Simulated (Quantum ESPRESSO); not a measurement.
# Carriers in AlN (4H polytype, cell built by hand), part 3 of 6

Wanted: the gap, valleys, effective masses and constant-relaxation-time transport of AlN (4H polytype, cell built by hand).

Quantum ESPRESSO 7.5; DFT PBEsol, scalar-relativistic, plane waves, GBRV ultrasoft pseudopotentials.

So far, gap on the ground-state mesh (eV): step 2 (a first look on a coarse mesh) 3.89; step 3 (relaxation) 4.01. The relaxed cell has a = 3.105, c = 10.056 Å (conventional setting).

**4. Ground state**

The self-consistent density of the unstrained cell, on which its band runs build.

Input file scf.in:

```
&control
   calculation = 'scf'
   prefix = 'x'
   outdir = './tmp'
   pseudo_dir = './pseudo'
   tprnfor = .true.
   tstress = .true.
/
&system
   ibrav = 0
   nat = 8
   ntyp = 2
   ecutwfc = 45.0
   ecutrho = 270.0
   occupations = 'fixed'
   nbnd = 18
/
&electrons
   conv_thr = 1.0d-12
   mixing_beta = 0.7
   electron_maxstep = 100
/
ATOMIC_SPECIES
 Al     26.9815  Al.upf
 N      14.0070  N.upf
CELL_PARAMETERS angstrom
     3.104720174    0.000000000    0.000000000
    -1.552360087    2.688766542    0.000000000
     0.000000000    0.000000000   10.056145985
ATOMIC_POSITIONS crystal
 Al     0.666666667   0.333333333  -0.000191186
 Al     0.000000000   0.000000000   0.248735448
 Al     0.333333333   0.666666667   0.499808814
 Al     0.000000000   0.000000000   0.748735448
 N      0.666666667   0.333333333   0.188235592
 N      0.000000000   0.000000000   0.438220146
 N      0.333333333   0.666666667   0.688235592
 N      0.000000000   0.000000000   0.938220146
K_POINTS automatic
 9 9 2 0 0 0
```

Run with:

```console
> OMP_NUM_THREADS=1 mpirun -n 4 pw.x -nk 4 -in scf.in > scf.out
```

The log of the run:

```text
[banner, memory and clock lines left out]
Program PWSCF v.7.5

     Message from routine setup:
     using ibrav=0 with symmetry is DISCOURAGED, use correct ibrav instead

     G-vector sticks info

     bravais-lattice index     =            0
     lattice parameter (alat)  =       5.8671  a.u.
     unit-cell volume          =     566.5050 (a.u.)^3
     number of atoms/cell      =            8
     number of atomic types    =            2
     number of electrons       =        32.00
     number of Kohn-Sham states=           18
     kinetic-energy cutoff     =      45.0000  Ry
     charge density cutoff     =     270.0000  Ry
     scf convergence threshold =      1.0E-12
     mixing beta               =       0.7000
     number of iterations used =            8  plain     mixing
     Exchange-correlation= SLA  PW   PSX  PSC
                           (   1   4  10   8   0   0   0)

     celldm(1)=   5.867071  celldm(2)=   0.000000  celldm(3)=   0.000000
     celldm(4)=   0.000000  celldm(5)=   0.000000  celldm(6)=   0.000000

     crystal axes: (cart. coord. in units of alat)
               a(1) = (   1.000000   0.000000   0.000000 )
               a(2) = (  -0.500000   0.866025   0.000000 )
               a(3) = (   0.000000   0.000000   3.238986 )

     reciprocal axes: (cart. coord. in units 2 pi/alat)
               b(1) = (  1.000000  0.577350 -0.000000 )
               b(2) = (  0.000000  1.154701  0.000000 )
               b(3) = (  0.000000 -0.000000  0.308739 )

     PseudoPot. # 1 for Al read from file:
     ./pseudo/Al.upf
     Pseudo is Ultrasoft + core correction, Zval =  3.0
     Using radial grid of  893 points,  3 beta functions with:
                l(1) =   0
                l(2) =   1
                l(3) =   2
     Q(r) pseudized with  8 coefficients,  rinner =    0.900   0.900   0.900
                                                       0.900   0.900

     PseudoPot. # 2 for N  read from file:
     ./pseudo/N.upf
     Pseudo is Ultrasoft + core correction, Zval =  5.0
     Using radial grid of  729 points,  4 beta functions with:
                l(1) =   0
                l(2) =   0
                l(3) =   1
                l(4) =   1
     Q(r) pseudized with  8 coefficients,  rinner =    0.900   0.900   0.900

     atomic species   valence    mass     pseudopotential
     Al                3.00    26.98150     Al( 1.00)
     N                 5.00    14.00700     N ( 1.00)

     12 Sym. Ops. (no inversion) found ( 6 have fractional translation)

   Cartesian axes

     site n.     atom                  positions (alat units)
         1        Al     tau(   1) = (   0.5000000   0.2886751  -0.0006192  )
         2        Al     tau(   2) = (   0.0000000   0.0000000   0.8056507  )
         3        Al     tau(   3) = (  -0.0000000   0.5773503   1.6188739  )
         4        Al     tau(   4) = (   0.0000000   0.0000000   2.4251438  )
         5        N      tau(   5) = (   0.5000000   0.2886751   0.6096925  )
         6        N      tau(   6) = (   0.0000000   0.0000000   1.4193890  )
         7        N      tau(   7) = (  -0.0000000   0.5773503   2.2291856  )
         8        N      tau(   8) = (   0.0000000   0.0000000   3.0388822  )

     number of k points=    24
                       cart. coord. in units 2pi/alat
        k(    1) = (   0.0000000   0.0000000   0.0000000), wk =   0.0123457
        k(    2) = (   0.0000000   0.0000000  -0.1543693), wk =   0.0123457
        k(    3) = (   0.0000000   0.1283001   0.0000000), wk =   0.0740741
        k(    4) = (   0.0000000   0.1283001  -0.1543693), wk =   0.0740741
        k(    5) = (   0.0000000   0.2566001   0.0000000), wk =   0.0740741
        k(    6) = (   0.0000000   0.2566001  -0.1543693), wk =   0.0740741
        k(    7) = (   0.0000000   0.3849002   0.0000000), wk =   0.0740741
        k(    8) = (   0.0000000   0.3849002  -0.1543693), wk =   0.0740741
        k(    9) = (   0.0000000   0.5132002   0.0000000), wk =   0.0740741
        k(   10) = (   0.0000000   0.5132002  -0.1543693), wk =   0.0740741
        k(   11) = (   0.1111111   0.1924501   0.0000000), wk =   0.0740741
        k(   12) = (   0.1111111   0.1924501  -0.1543693), wk =   0.0740741
        k(   13) = (   0.1111111   0.3207501   0.0000000), wk =   0.1481481
        k(   14) = (   0.1111111   0.3207501  -0.1543693), wk =   0.1481481
        k(   15) = (   0.1111111   0.4490502   0.0000000), wk =   0.1481481
        k(   16) = (   0.1111111   0.4490502  -0.1543693), wk =   0.1481481
        k(   17) = (   0.1111111   0.5773503   0.0000000), wk =   0.0740741
        k(   18) = (   0.1111111   0.5773503  -0.1543693), wk =   0.0740741
        k(   19) = (   0.2222222   0.3849002   0.0000000), wk =   0.0740741
        k(   20) = (   0.2222222   0.3849002  -0.1543693), wk =   0.0740741
        k(   21) = (   0.2222222   0.5132002   0.0000000), wk =   0.1481481
        k(   22) = (   0.2222222   0.5132002  -0.1543693), wk =   0.1481481
        k(   23) = (   0.3333333   0.5773503   0.0000000), wk =   0.0246914
        k(   24) = (   0.3333333   0.5773503  -0.1543693), wk =   0.0246914

     Dense  grid:    42459 G-vectors     FFT dimensions: (  32,  32, 100)

     Smooth grid:    23253 G-vectors     FFT dimensions: (  25,  25,  90)

     Initial potential from superposition of free atoms

     starting charge      31.9906, renormalised to      32.0000
     Starting wfcs are   32 randomized atomic wfcs

     per-process dynamical memory:    35.2 Mb

     Self-consistent Calculation

     iteration #  1     ecut=    45.00 Ry     beta= 0.70
     Davidson diagonalization with overlap
     ethr =  1.00E-02,  avg # of iterations =  2.5

     total energy              =    -106.90060530 Ry
     estimated scf accuracy    <       2.29849558 Ry

     iteration #  2     ecut=    45.00 Ry     beta= 0.70
     Davidson diagonalization with overlap
     ethr =  7.18E-03,  avg # of iterations =  2.0

     total energy              =    -107.66830666 Ry
     estimated scf accuracy    <       1.46740016 Ry

     iteration #  3     ecut=    45.00 Ry     beta= 0.70
     Davidson diagonalization with overlap
     ethr =  4.59E-03,  avg # of iterations =  2.0

     total energy              =    -107.86522875 Ry
     estimated scf accuracy    <       0.02356871 Ry

     iteration #  4     ecut=    45.00 Ry     beta= 0.70
     Davidson diagonalization with overlap
     ethr =  7.37E-05,  avg # of iterations =  4.1

     total energy              =    -107.87910913 Ry
     estimated scf accuracy    <       0.02483484 Ry

     iteration #  5     ecut=    45.00 Ry     beta= 0.70
[...]
iteration #  9     ecut=    45.00 Ry     beta= 0.70
     Davidson diagonalization with overlap
     ethr =  2.49E-07,  avg # of iterations =  2.0

     total energy              =    -107.87912018 Ry
     estimated scf accuracy    <       0.00000947 Ry

     iteration # 10     ecut=    45.00 Ry     beta= 0.70
     Davidson diagonalization with overlap
     ethr =  2.96E-08,  avg # of iterations =  2.0

     total energy              =    -107.87912191 Ry
     estimated scf accuracy    <       0.00000032 Ry

     iteration # 11     ecut=    45.00 Ry     beta= 0.70
     Davidson diagonalization with overlap
     ethr =  9.91E-10,  avg # of iterations =  3.0

     total energy              =    -107.87912209 Ry
     estimated scf accuracy    <       0.00000053 Ry

     iteration # 12     ecut=    45.00 Ry     beta= 0.70
     Davidson diagonalization with overlap
     ethr =  9.91E-10,  avg # of iterations =  2.0

     total energy              =    -107.87912211 Ry
     estimated scf accuracy    <       0.00000007 Ry

     iteration # 13     ecut=    45.00 Ry     beta= 0.70
     Davidson diagonalization with overlap
     ethr =  2.19E-10,  avg # of iterations =  2.0

     total energy              =    -107.87912213 Ry
     estimated scf accuracy    <          2.6E-09 Ry

     iteration # 14     ecut=    45.00 Ry     beta= 0.70
     Davidson diagonalization with overlap
     ethr =  8.03E-12,  avg # of iterations =  2.0

     total energy              =    -107.87912213 Ry
     estimated scf accuracy    <          1.3E-09 Ry

     iteration # 15     ecut=    45.00 Ry     beta= 0.70
     Davidson diagonalization with overlap
     ethr =  4.10E-12,  avg # of iterations =  2.0

     total energy              =    -107.87912213 Ry
     estimated scf accuracy    <          9.8E-12 Ry

     iteration # 16     ecut=    45.00 Ry     beta= 0.70
     Davidson diagonalization with overlap
     ethr =  1.00E-13,  avg # of iterations =  2.0

     total energy              =    -107.87912213 Ry
     estimated scf accuracy    <          1.0E-11 Ry

     iteration # 17     ecut=    45.00 Ry     beta= 0.70
     Davidson diagonalization with overlap
     ethr =  1.00E-13,  avg # of iterations =  1.0

     End of self-consistent calculation

          k = 0.0000 0.0000 0.0000 (  2885 PWs)   bands (ev):

    -8.1943  -7.3359  -7.2970  -6.0598   0.8682   3.5127   3.5773   6.2062
     6.2062   6.4513   6.4513   6.5169   6.5169   6.7863   6.7863   6.8781
    10.9306  13.0520

          k = 0.0000 0.0000-0.1544 (  2908 PWs)   bands (ev):

    -7.9607  -7.9607  -6.4936  -6.4936   1.6730   1.6730   5.6694   5.6694
     6.2841   6.2841   6.2841   6.2841   6.6962   6.6962   6.6962   6.6962
    11.8826  11.8826

          k = 0.0000 0.1283 0.0000 (  2889 PWs)   bands (ev):

    -8.0338  -7.1961  -7.1569  -5.9667   1.0593   3.4760   3.5510   5.5181
     5.8766   5.9911   5.9956   6.1949   6.3324   6.3800   6.7597   6.8139
    11.6381  13.3617

          k = 0.0000 0.1283-0.1544 (  2898 PWs)   bands (ev):

    -7.8051  -7.8051  -6.3809  -6.3809   1.8072   1.8072   5.2432   5.2432
     5.7072   5.7072   6.0941   6.0941   6.4586   6.4586   6.6374   6.6374
    12.3376  12.3376

          k = 0.0000 0.2566 0.0000 (  2889 PWs)   bands (ev):

    -7.5774  -6.8091  -6.7694  -5.7307   1.6132   3.0319   3.1922   4.1966
     4.4679   5.2912   5.5037   5.5618   6.0360   6.0677   6.6022   6.6224
    12.7573  13.0096

          k = 0.0000 0.2566-0.1544 (  2884 PWs)   bands (ev):

    -7.3650  -7.3650  -6.0835  -6.0835   2.1136   2.1136   3.9196   3.9196
     4.6705   4.6705   5.6984   5.6984   6.2555   6.2555   6.4452   6.4452
    12.8062  12.8062

          k = 0.0000 0.3849 0.0000 (  2907 PWs)   bands (ev):

    -6.9156  -6.2915  -6.2525  -5.4940   1.9326   2.1818   2.5313   2.9460
     3.2755   5.1083   5.1663   5.4004   5.7261   5.7506   6.2582   6.4305
    11.7891  12.1280

          k = 0.0000 0.3849-0.1544 (  2884 PWs)   bands (ev):

    -6.7380  -6.7380  -5.7396  -5.7396   1.9922   1.9922   2.7257   2.7257
     4.0612   4.0612   5.3242   5.3242   6.0294   6.0294   6.2117   6.2117
    12.0843  12.0843

          k = 0.0000 0.5132 0.0000 (  2890 PWs)   bands (ev):

[...]
10.8913  11.4903

          k = 0.0000 0.5132-0.1544 (  2890 PWs)   bands (ev):

[...]
11.4252  11.4252

          k = 0.1111 0.1925 0.0000 (  2875 PWs)   bands (ev):

[...]
12.5578  13.4096

          k = 0.1111 0.1925-0.1544 (  2886 PWs)   bands (ev):

[...]
12.8817  12.8817

          k = 0.1111 0.3208 0.0000 (  2889 PWs)   bands (ev):

[...]
12.7175  13.0042

          k = 0.1111 0.3208-0.1544 (  2884 PWs)   bands (ev):

[...]
12.8875  12.8875

          k = 0.1111 0.4491 0.0000 (  2889 PWs)   bands (ev):

[...]
11.6433  12.2297

          k = 0.1111 0.4491-0.1544 (  2900 PWs)   bands (ev):

[...]
12.0669  12.0669

          k = 0.1111 0.5774 0.0000 (  2908 PWs)   bands (ev):

[...]
11.1922  11.9552

          k = 0.1111 0.5774-0.1544 (  2894 PWs)   bands (ev):

[...]
11.7204  11.7204

          k = 0.2222 0.3849 0.0000 (  2874 PWs)   bands (ev):

[...]
12.6885  12.9153

          k = 0.2222 0.3849-0.1544 (  2886 PWs)   bands (ev):

[...]
12.7852  12.7852

          k = 0.2222 0.5132 0.0000 (  2881 PWs)   bands (ev):

    -5.9995  -5.7183  -5.6945  -5.4336   1.6086   1.9245   2.3243   2.6827
     3.4663   3.4843   4.1186   4.2332   4.8987   5.2901   5.7279   6.0011
    12.1130  12.8460

          k = 0.2222 0.5132-0.1544 (  2888 PWs)   bands (ev):

    -5.9123  -5.9123  -5.5107  -5.5107   1.8178   1.8178   2.3538   2.3538
     3.5553   3.5553   4.2588   4.2588   5.0187   5.0187   5.8744   5.8744
    12.3259  12.3259

          k = 0.3333 0.5774 0.0000 (  2868 PWs)   bands (ev):

    -5.6438  -5.6006  -5.5910  -5.5910   2.1006   2.2255   2.2255   2.5988
     2.5988   3.1324   4.0642   4.0642   4.5168   5.3327   5.3327   6.0922
    12.6159  12.6159

          k = 0.3333 0.5774-0.1544 (  2880 PWs)   bands (ev):

    -5.6224  -5.6224  -5.5909  -5.5909   2.0614   2.0614   2.4895   2.4895
     3.0790   3.0790   3.5611   3.5611   5.4124   5.4124   5.5577   5.5577
    12.3595  12.3595

     highest occupied, lowest unoccupied level (ev):     6.8781   10.8913

!    total energy              =    -107.87912213 Ry
     estimated scf accuracy    <          9.0E-13 Ry

     The total energy is the sum of the following terms:
     one-electron contribution =      -4.27645118 Ry
     hartree contribution      =      22.46211945 Ry
     xc contribution           =     -39.13865524 Ry
     ewald contribution        =     -86.92613515 Ry

     convergence has been achieved in  17 iterations

     Forces acting on atoms (cartesian axes, Ry/au):

     atom    1 type  1   force =     0.00000000    0.00000000   -0.00001271
     atom    2 type  1   force =     0.00000000    0.00000000    0.00000117
     atom    3 type  1   force =    -0.00000000   -0.00000000   -0.00001271
     atom    4 type  1   force =     0.00000000   -0.00000000    0.00000117
     atom    5 type  2   force =     0.00000000    0.00000000   -0.00000097
     atom    6 type  2   force =     0.00000000    0.00000000    0.00001252
     atom    7 type  2   force =     0.00000000    0.00000000   -0.00000097
     atom    8 type  2   force =     0.00000000    0.00000000    0.00001252

     Total force =     0.000025     Total SCF correction =     0.000002

     Computing stress (Cartesian axis) and pressure

          total   stress  (Ry/bohr**3)                   (kbar)     P=        0.10
   0.00000045  -0.00000000  -0.00000000            0.07       -0.00       -0.00
  -0.00000000   0.00000045  -0.00000000           -0.00        0.07       -0.00
  -0.00000000  -0.00000000   0.00000105           -0.00       -0.00        0.15

     XML data file, charge density, pseudopotentials, collected wavefunctions
```

Elapsed: 9.6 s, on 4 MPI ranks of Arm Neoverse V2, shared host; peak memory 0.08 GiB.

Numbers from this step:

```yaml
pressure: 0.009667 GPa
```

At this level the gap is 4.01 eV on the k-mesh of the self-consistent run, which can miss the band edges.

(Continued in part 4 of 6.)

[Launcher and loader lines and one remark on files are left out of these logs.]

[Logs are printed without paths, hosts, clocks, repeated set-up lines and the standing remarks that a program may print on its own settings, such as how far it seeks lower states.]

[Hosts, paths, dates, database ids (printed as entryN), source tags and the programs' standing remarks are cut or masked in the printed files.]
